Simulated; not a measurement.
# 1T-PtTe2 monolayer in a perpendicular field, part 2 of 2

Aim: how the 1T-PtTe2 monolayer screens a field along its normal, and what the field does to its bands. A positive field points along +c.

Plane-wave DFT, PBE-D3(BJ), built-in PAW (set soft_1); PAW set soft_1.

So far. Step 2 (Relaxation): The lattice constant a goes from 4.020 to 3.973 Å.

### 3. Atoms held, field 0

A sawtooth potential applies the field, turning back in the middle of the vacuum. With the dipole correction the typed value is the field outside the slab. The induced dipole is small, so the SCF threshold is tight.

The cell differs from the one that the last finished run ended in (c 35.848 → 20.816 Å).

Contents of input.yaml:

```yaml
crystal:
  lattice:
    - [3.9732995252, 0.0, 0.0]
    - [-1.9866497626, 3.4409783257, 0.0]
    - [0.0, 0.0, 20.8159480083]
  atoms:
    - { symbol: Te, position: [0.6666666667, 0.3333333333, 0.4323608032] }
    - { symbol: Pt, position: [0.0, 0.0, 0.5] }
    - { symbol: Te, position: [0.3333333333, 0.6666666667, 0.5676391968] }
kpoints:
  mp_grid: { grid: [12, 12, 1] }
  band_path:
    path: [[0, 0, 0], [0.5, 0, 0], [0.33333333, 0.33333333, 0], [0, 0, 0]]
    npoints: 16
hamiltonian:
  xc: pbe
  dispersion: d3bj
  pseudopotentials: { kind: paw, paw: { folder: soft_1 } }
scf:
  occupations: { method: fermi_dirac, width: 0.02585 }
  convergence: { dr2_threshold: 1.0e-10 }
efield:
  axis: 3
  dipole_correction: true
  ramp_position: 0.97
  ramp_width: 0.06
  amplitude: 0
output:
  dos: { projected: true, e_range: [-6, 5] }
  write_potential: true
  write_density: true
  volumetric_format: npy
  elf: true
```

Started as:

```console
dft run input.yaml --threads 2 --pin off --max-ram 3072MiB --backend cpu --events-out ev --progress --plain --runs-dir out
```

Numbers of over 12 decimals in the logs are rounded to 6 here.

The program printed:

```text
[...]
Crystal: 3 atoms, lattice volume = 284.596 Å³
Basis set: ecut = 420 eV, 5613 PW (Γ)
Bands: 30, of which v1, the nominal top of the filled ones, is band 25 counted from 1 (24 counted from 0)
Symmetry: 6 space group operations
k-points: 19 of 144 (time reversal used)
[...]
SCF iter   1: F=—  HF=-26487.371100 eV  |F-HF|=—  |Δ(HF+E_count)|=         —  Δρ=3.00e-2  dr2=2.37e0  ethr=3.10e-3  p=0.000 e·Å  D=3.76e-15 V/Å  ΔV_dip=-0.00 eV  dr2_dipole=3.48e-7  V_vac-E_F(+/−)=4.56/4.56 eV  ⟨swp⟩=10.9  Hψ=3141  notcnv=0
efield: sawtooth ramp at fractional position 0.9700 (set: `efield.ramp_position`, or a place that a band, a saddle search or an elastic batch's reference lends), width 0.0600; the density the first Hamiltonian is built on has a dipole p = 0.000 e·Å; the dipole correction subtracts the counter field D = 3.76e-15 V/Å, which shifts the + side's vacuum level by -0.00 eV against the − side's; the planar-averaged density in the ramp window peaks in size at 4.0e-6 e/Å³
[...]
SCF iter   2: F=—  HF=-26487.166087 eV  |F-HF|=—  |Δ(HF+E_count)|=   2.05e-1  Δρ=1.47e-2  dr2=1.36e0  ethr=3.10e-3  p=-0.000 e·Å  D=-1.33e-4 V/Å  ΔV_dip=0.00 eV  dr2_dipole=3.37e-6  V_vac-E_F(+/−)=4.85/4.84 eV  ⟨swp⟩=3.0  Hψ=1316  notcnv=0  defer=15
[...]
SCF iter  14: F=-26486.930383 eV  HF=-26486.930383 eV  |F-HF|=2.91e-11  |Δ(HF+E_count)|=  2.55e-11  Δρ=6.51e-8  dr2=2.64e-11  ethr=1.00e-12  p=0.000 e·Å  D=2.28e-7 V/Å  ΔV_dip=-0.00 eV  dr2_dipole=1.33e-12  V_vac-E_F(+/−)=4.35/4.35 eV  ⟨swp⟩=1.0  Hψ=1207  notcnv=0
SCF 1 converged in 14 iterations: F = -26486.930383 eV  dr2 = 2.64e-11
[...]
NSCF: frozen V_eff on 49 k-points
efield: sawtooth ramp at fractional position 0.9700 (kept from the solve that this one continues, or follows in the run), width 0.0600; the density the first Hamiltonian is built on has a dipole p = 0.000 e·Å; the dipole correction subtracts the counter field D = 2.28e-7 V/Å, which shifts the + side's vacuum level by -0.00 eV against the − side's; the planar-averaged density in the ramp window peaks in size at 3.9e-6 e/Å³
WARN: The output density's exchange-correlation potential varies sharply where the density is thin. Do not read a vacuum level from v_tot or v_xc, or from such a field of the output density. On a cell that repeats whose density bears no net charge and no dipole along the vacuum's axis use v_es (v_loc + v_h of the components); under efield.dipole_correction with no amplitude use v_es + v_field, which holds any externa [...]
SCF converged after 14 iterations
Free energy (F): -26486.930383 eV
[...]
Internal energy: -26486.930383 eV  (E = F + TS)
E sigma→0 (E₀):  -26486.930383 eV
Entropy (-TS):   -0.000000 eV (-0.000 meV/atom)
Fermi energy:    0.303615 eV
Dipole field:    D = -0.000001 V/Å  (p = -0.000002 e·Å, saw-weighted, corrected)
Work function:   Φ+ = 4.3460 eV   Φ− = 4.3460 eV
Levels:          The Fermi level and band energies are counted from a zero that moves with the ramp; work functions are not
[...]
--- Band table (eV; the first three rows and the last of 19) ---
  k-point 0: bands = [... 21 lower, -2.0622, -0.8134, -0.0158, -0.0158, 2.3321, 2.3321, 3.7219, 4.0283, ... 1 higher]
  k-point 1: bands = [... 21 lower, -2.1921, -0.6955, -0.2861, -0.0782, 1.7822, 2.2118, 3.9213, 4.2415, ... 1 higher]
  k-point 2: bands = [... 21 lower, -2.5387, -0.8066, -0.4353, -0.3114, 0.9301, 2.0173, 4.3166, 4.5293, ... 1 higher]
  k-point 18: bands = [... 21 lower, -3.1971, -2.6545, -1.7434, -1.7434, 0.9735, 0.9735, 4.2839, 6.4691, ... 1 higher]
```

Elapsed: 19 s, on 2 threads of Arm Neoverse V1, shared host; peak memory 0.58 GiB.

Reading the cycles: dr2 is the Hartree energy of the density residual (eV), the measure of convergence; HF is the Harris–Foulkes estimate of the energy, which meets the free energy F at convergence.

Numbers from this step:

```yaml
dipole_along_the_normal: -1.68e-6 e·Å
gap_along_the_path: 0.6622 eV
smallest_direct_gap_along_the_path: 1.159 eV
ionisation_energy_upper_face: 4.665 eV
electron_affinity_upper_face: 4.003 eV
gap_the_smaller_of_path_and_mesh: 0.6622 eV
```

Running mean over a fixed 2.7 Å (it still follows the layers) of the planar mean; the ramp of the sawtooth is left out. Electron's electrostatic potential energy less the Fermi level against z:

```tsv
z (Å)	electron's electrostatic potential energy less the Fermi level (eV)
2.89	4.35
3.32	4.35
3.76	4.35
4.05	4.35
4.48	4.34
4.91	4.34
5.35	4.33
5.78	4.30
6.07	4.24
6.50	4.02
6.94	3.28
7.37	1.84
7.81	0.360
8.24	-1.40
8.53	-2.76
8.96	-4.99
9.40	-7.06
9.83	-8.17
10.26	-8.45
10.55	-8.45
10.99	-8.17
11.42	-7.06
11.85	-4.99
12.29	-2.76
12.58	-1.40
13.01	0.360
13.44	1.84
13.88	3.28
14.31	4.02
14.74	4.24
15.03	4.30
15.47	4.33
15.90	4.34
16.33	4.34
16.77	4.35
17.06	4.35
17.49	4.35
17.92	4.35
```

The density of states has structure finer than the step of the table below, so its rows give means over 0.2 eV, whole bins alone (the curve runs from -6 to 2.33 eV). Peaks (eV: height): -5.53: 14.4, -5.37: 15.7, -5.28: 10.8, -4.32: 8.41, -4.13: 8.57, -3.27: 12.0, 0.62: 7.75.

The density of states by energy, zero at the Fermi level of the run, which the smearing sets inside the gap; means over each step:

energy (eV), density of states (states/eV a cell) and a bar:
```
     -5.8        1.1 #####
     -5.6        4.1 #################
     -5.4        6.2 ##########################
     -5.2        7.1 ##############################
     -5.0        4.3 ##################
     -4.8        2.3 ##########
     -4.6        1.4 ######
     -4.4        5.0 #####################
     -4.2        5.9 #########################
     -4.0        3.8 ################
     -3.8        3.4 ##############
     -3.6        1.0 ####
     -3.4        2.8 ############
     -3.2        5.6 ########################
     -3.0        3.2 #############
     -2.8        1.6 #######
     -2.6        1.2 #####
     -2.4        1.1 #####
     -2.2        4.5 ###################
     -2.0        3.0 #############
     -1.8        3.0 #############
     -1.6        2.4 ##########
     -1.4        2.1 #########
     -1.2        2.0 ########
     -1.0        2.7 ############
     -0.8        1.9 ########
     -0.6        1.6 #######
     -0.4        0.6 ###
     -0.2        0.0 
      0.0        0.0 
      0.2        0.0 
      0.4        1.1 #####
      0.6        4.3 ##################
      0.8        2.0 #########
      1.0        2.2 #########
      1.2        4.1 ##################
      1.4        3.0 #############
      1.6        2.3 ##########
      1.8        0.5 ##
      2.0        0.2 #
      2.2        0.0
```

Projected DOS per atom over height of the atomic layer and energy from the Fermi level. Layers: Te Pt Te from below.

Ten even steps from '0' (0.00 states/eV) to '9' (3.93 states/eV), each cell a mean:
```
000
000
313
212
222
000
000
101
202
212
212
323
111
121
191
030
070
282
020
272
383
010
```
Columns: height of the atomic layer (Å) from 9 to 11.8; rows upwards: energy from the Fermi level (eV) from -5.96 to 2.32.

The electronic bands at the labelled points (eV, zero at the Fermi level of the run, which the smearing sets inside the gap):

```tsv
point	band 22	band 23	band 24	band 25	band 26	band 27	band 28	band 29
Γ	-2.37	-1.12	-0.32	-0.32	2.03	2.03	3.42	3.72
halfway	-3.14	-1.64	-1.05	-0.92	0.43	1.63	3.59	4.47
M	-3.29	-3.00	-2.39	-2.09	1.31	1.71	2.80	4.62
halfway	-3.37	-3.22	-2.01	-1.98	0.80	1.15	3.60	5.60
K	-3.50	-2.96	-2.05	-2.05	0.67	0.67	3.98	6.17
halfway	-3.25	-1.74	-1.72	-0.75	0.63	0.98	4.42	4.65
Γ	-2.37	-1.12	-0.32	-0.32	2.03	2.03	3.42	3.72
```

Valence density in the ca plane at fractional y = 0.000, with atoms of Pt within 0.2 Å of it. It is the smooth field of the valence electrons, not physical close to the nuclei.

Ten steps, logarithmic in the rise over the least value, from '0' (0 e/Å³) to '9' (11 e/Å³), each cell a mean:
```
00000000000000000001247998631100000000000000
00000000000000000001234676421100000000000000
00000000000000000011223343322110000000000000
00000000000000000112222222222211000000000000
00000000000000000122322212223221000000000000
00000000000000000112222222222211000000000000
00000000000000000012222232222210000000000000
00000000000000000001223554322100000000000000
00000000000000000001236888531100000000000000
00000000000000000001247999731100000000000000
```
Columns run along c (16.0 Å, from fractional 0.08 to 0.85 of the cell), rows up along a (4.0 Å). Atoms in or near the plane, at fractional coordinates: Pt at (0.50, 0.00).

Electrostatic potential energy in the ca plane at fractional y = 0.000, with atoms of Pt within 0.2 Å of it. With pseudopotentials it is smooth inside the atoms' cores, unlike the true potential.

Ten even steps from '0' (-37 eV) to '9' (5 eV), each cell a mean:
```
99999999999999999999971000179999999999999999
99999999999999999999985101589999999999999999
99999999999999999999888777888999999999999999
99999999999999999998888999888899999999999999
99999999999999999987778999877789999999999999
99999999999999999988778999877889999999999999
99999999999999999998888888888899999999999999
99999999999999999999987424789999999999999999
99999999999999999999972000389999999999999999
99999999999999999999960000179999999999999999
```
Columns run along c (16.0 Å, from fractional 0.08 to 0.85 of the cell; values clipped at the 3rd and 97th percentile), rows up along a (4.0 Å). Atoms in or near the plane, at fractional coordinates: Pt at (0.50, 0.00).

ELF in the ca plane at fractional y = 0.000, with atoms of Pt within 0.2 Å of it. It is the smooth field of the valence electrons, not physical close to the nuclei.

Values, 6 rows by 16 columns, each cell a mean:
```
0.00 0.00 0.00 0.00 0.00 0.01 0.06 0.26 0.51 0.46 0.21 0.04 0.01 0.00 0.00 0.00
0.00 0.00 0.00 0.00 0.01 0.09 0.33 0.44 0.34 0.36 0.44 0.28 0.06 0.01 0.00 0.00
0.00 0.00 0.00 0.00 0.03 0.28 0.64 0.53 0.31 0.37 0.57 0.60 0.19 0.02 0.00 0.00
0.00 0.00 0.00 0.00 0.02 0.23 0.58 0.54 0.32 0.38 0.56 0.54 0.16 0.01 0.00 0.00
0.00 0.00 0.00 0.00 0.01 0.05 0.22 0.37 0.37 0.36 0.35 0.17 0.03 0.00 0.00 0.00
0.00 0.00 0.00 0.00 0.00 0.01 0.05 0.26 0.55 0.50 0.20 0.03 0.00 0.00 0.00 0.00
```
Columns run along c (16.0 Å, from fractional 0.08 to 0.85 of the cell), rows up along a (4.0 Å). Atoms in or near the plane, at fractional coordinates: Pt at (0.50, 0.00).

The gap is 0.66 eV, with the valence edge 4.67 eV and the conduction edge 4.00 eV under the upper vacuum level. Spin-orbit coupling, left out in this run, matters for the bands of elements this heavy.

### 4. Atoms held, field 0.1 V/Å

Edit input.yaml of step 3 so:

```diff
@@ -24,7 +24,6 @@
   dipole_correction: true
-  ramp_position: 0.97
-  ramp_width: 0.06
-  amplitude: 0
+  ramp_position: 0.9279
+  ramp_width: 0.1441
+  amplitude: 0.1
 output:
-  dos: { projected: true, e_range: [-6, 5] }
   write_potential: true
@@ -32,2 +31 @@
   volumetric_format: npy
-  elf: true
```

The program printed:

```text
[...]
Crystal: 3 atoms, lattice volume = 284.596 Å³
Basis set: ecut = 420 eV, 5613 PW (Γ)
Bands: 30, of which v1, the nominal top of the filled ones, is band 25 counted from 1 (24 counted from 0)
Symmetry: 6 space group operations
k-points: 19 of 144 (time reversal used)
[...]
k-point 0: bands = [... 21 lower, -2.0631, -0.8142, -0.0165, -0.0165, 2.3314, 2.3314, 3.6523, 4.0552, ... 1 higher]
  k-point 1: bands = [... 21 lower, -2.1929, -0.6964, -0.2868, -0.0790, 1.7814, 2.2111, 3.8277, 4.2939, ... 1 higher]
  k-point 2: bands = [... 21 lower, -2.5394, -0.8076, -0.4359, -0.3121, 0.9293, 2.0165, 4.1752, 4.6110, ... 1 higher]
  k-point 18: bands = [... 21 lower, -3.1979, -2.6552, -1.7478, -1.7404, 0.9708, 0.9747, 4.2828, 6.4429, ... 1 higher]
[key lines of the parts left out:]
SCF converged after 14 iterations
Free energy (F): -26486.932492 eV
Fermi energy:    0.302872 eV
Dipole field:    D = 0.026823 V/Å  (p = 0.042187 e·Å, saw-weighted, corrected)
```

Elapsed: 18 s, on 2 threads; peak memory 0.51 GiB; 36 s of CPU time.

The dipole is 0.0422 e·Å, and the gap 0.662 eV.

### 5. Single point, field -0.1 V/Å

Edit input.yaml of step 4 so:

```diff
@@ -26,3 +26,3 @@
   ramp_width: 0.1441
-  amplitude: 0.1
+  amplitude: -0.1
 output:
```

The program printed:

```text
[...]
Crystal: 3 atoms, lattice volume = 284.596 Å³
Basis set: ecut = 420 eV, 5613 PW (Γ)
Bands: 30, of which v1, the nominal top of the filled ones, is band 25 counted from 1 (24 counted from 0)
Symmetry: 6 space group operations
k-points: 19 of 144 (time reversal used)
[...]
k-point 0: bands = [... 21 lower, -2.0632, -0.8143, -0.0166, -0.0166, 2.3312, 2.3312, 3.6521, 4.0551, ... 1 higher]
  k-point 1: bands = [... 21 lower, -2.1931, -0.6966, -0.2869, -0.0791, 1.7813, 2.2109, 3.8276, 4.2938, ... 1 higher]
  k-point 2: bands = [... 21 lower, -2.5396, -0.8078, -0.4360, -0.3122, 0.9292, 2.0164, 4.1750, 4.6108, ... 1 higher]
  k-point 18: bands = [... 21 lower, -3.1980, -2.6554, -1.7480, -1.7405, 0.9706, 0.9746, 4.2826, 6.4427, ... 1 higher]
[key lines of the parts left out:]
SCF converged after 13 iterations
Free energy (F): -26486.932492 eV
Fermi energy:    0.302720 eV
Dipole field:    D = -0.026823 V/Å  (p = -0.042186 e·Å, saw-weighted, corrected)
```

Elapsed: 18 s, on 2 threads; peak memory 0.51 GiB; 36 s of CPU time.

The dipole is -0.0422 e·Å, and the gap 0.662 eV.

### 6. Response, atoms held

This step: plane-wave DFT, PBE-D3(BJ), built-in PAW (set soft_1); response to a field along the normal, atoms held; PAW set soft_1.

The dipoles give the slope, and the difference of two potentials shows where the field is screened.

Numbers from this step:

```yaml
equivalent_conductor_thickness_p_eps_0ae: 5.583 Å
distance_between_the_outer_atoms: 2.816 Å
```

Table of dipole of the cell by applied field:

```tsv
applied field (V/Å)	dipole of the cell (e·Å)
-0.1000	-0.0422
0.0000	-1.7e-6
0.1000	0.0422
```

Local field over the applied field, running mean. From the potentials at -0.1 and 0.1 V/Å; running mean over 2.5 Å. The local field over applied field by z:

```tsv
z (Å)	local field over applied field
4.05	0.998
4.48	0.995
4.91	0.989
5.35	0.977
5.78	0.951
6.22	0.900
6.65	0.812
7.08	0.688
7.52	0.544
7.95	0.394
8.38	0.253
8.82	0.138
9.25	0.0632
9.69	0.0241
10.12	0.00432
10.70	0.00432
11.13	0.0241
11.56	0.0632
12.00	0.138
12.43	0.253
12.87	0.394
13.30	0.544
13.73	0.688
14.17	0.812
14.60	0.900
15.03	0.951
15.47	0.977
15.90	0.989
16.33	0.995
16.77	0.998
```

Electrons, planar mean, per unit field. The induced electron density by z:

z (Å), induced electron density (e/Å³ per V/Å) and a bar from the least value:
```
     4.05    0.00001 ###############
     4.34    0.00002 ###############
     4.77    0.00004 ###############
     5.06    0.00007 ###############
     5.49    0.00015 ################
     5.78    0.00025 ################
     6.07    0.00041 #################
     6.50    0.00083 ###################
     6.79    0.00130 #####################
     7.08    0.00193 ########################
     7.52    0.00295 #############################
     7.81    0.00316 ##############################
     8.24    0.00187 ########################
     8.53    0.00109 ####################
     8.82    0.00111 ####################
     9.25    0.00044 #################
     9.54    0.00015 ################
     9.83   -0.00006 ###############
    10.26    0.00005 ###############
    10.55   -0.00005 ###############
    10.99    0.00006 ###############
    11.28   -0.00015 ##############
    11.56   -0.00044 #############
    12.00   -0.00111 ##########
    12.29   -0.00109 ##########
    12.58   -0.00187 ######
    13.01   -0.00316 
    13.30   -0.00295 #
    13.73   -0.00193 ######
    14.02   -0.00130 #########
    14.31   -0.00083 ###########
    14.74   -0.00041 #############
    15.03   -0.00025 ##############
    15.32   -0.00015 ##############
    15.76   -0.00007 ###############
    16.05   -0.00004 ###############
    16.48   -0.00002 ###############
    16.77   -0.00001 ###############
```

The smaller of the gaps on the path and on the k-mesh, counted as 0 under 0.03 eV. The gap stays at 0.662 eV for applied field from -0.1 to 0.1 V/Å.

By hand: between -0.1 and 0.1 V/Å the dipole changes by 0.08437 e·Å, a slope of 0.4219 e·Å²/V. A perfect conductor of thickness t has p = ε₀AEt, so t = 180.95 × 0.4219 / 13.672 = 5.58 Å (e/ε₀ = 180.95 V·Å, A in Å²).

The induced dipole is that of a conductor 5.58 Å thick.

### 7. Outcome

| Item | Value |
| --- | --- |
| gap without field | 0.662 eV |
| ionisation energy, upper face | 4.67 eV |
| electron affinity, upper face | 4.00 eV |
| equivalent conductor thickness, atoms held | 5.58 Å |

The induced dipole equals that of a perfect conductor 5.58 Å thick, while the outer atoms lie 2.82 Å apart; an out-of-plane ε follows only once a thickness t is chosen, by 1 − 1/ε = 5.58 Å / t. The gap stays within 0.01 eV of 0.66 eV over the fields run, up to 0.1 V/Å in size. Semilocal functionals give gaps that are too small, and excitons are not included. Spin-orbit coupling is left out, which matters for the bands of elements this heavy.

[Logs are printed without paths, hosts, clocks, repeated set-up lines and the standing remarks that a program may print on its own settings, such as how far it seeks lower states.]

[Hosts, paths, dates, database ids (printed as entryN), source tags and the programs' standing remarks are cut or masked in the printed files.]

[Maps of the electrostatic potential energy from the program leave out the sawtooth potential of an applied field or a dipole correction, so their vacuum need not be flat; planar profiles and work functions include it.]

[The density of states shown here was stored with 400 of the rows of the run's finer table, so its peaks can read low, often by over a quarter, or be missed, and its means over a window can be off by a tenth or more.]
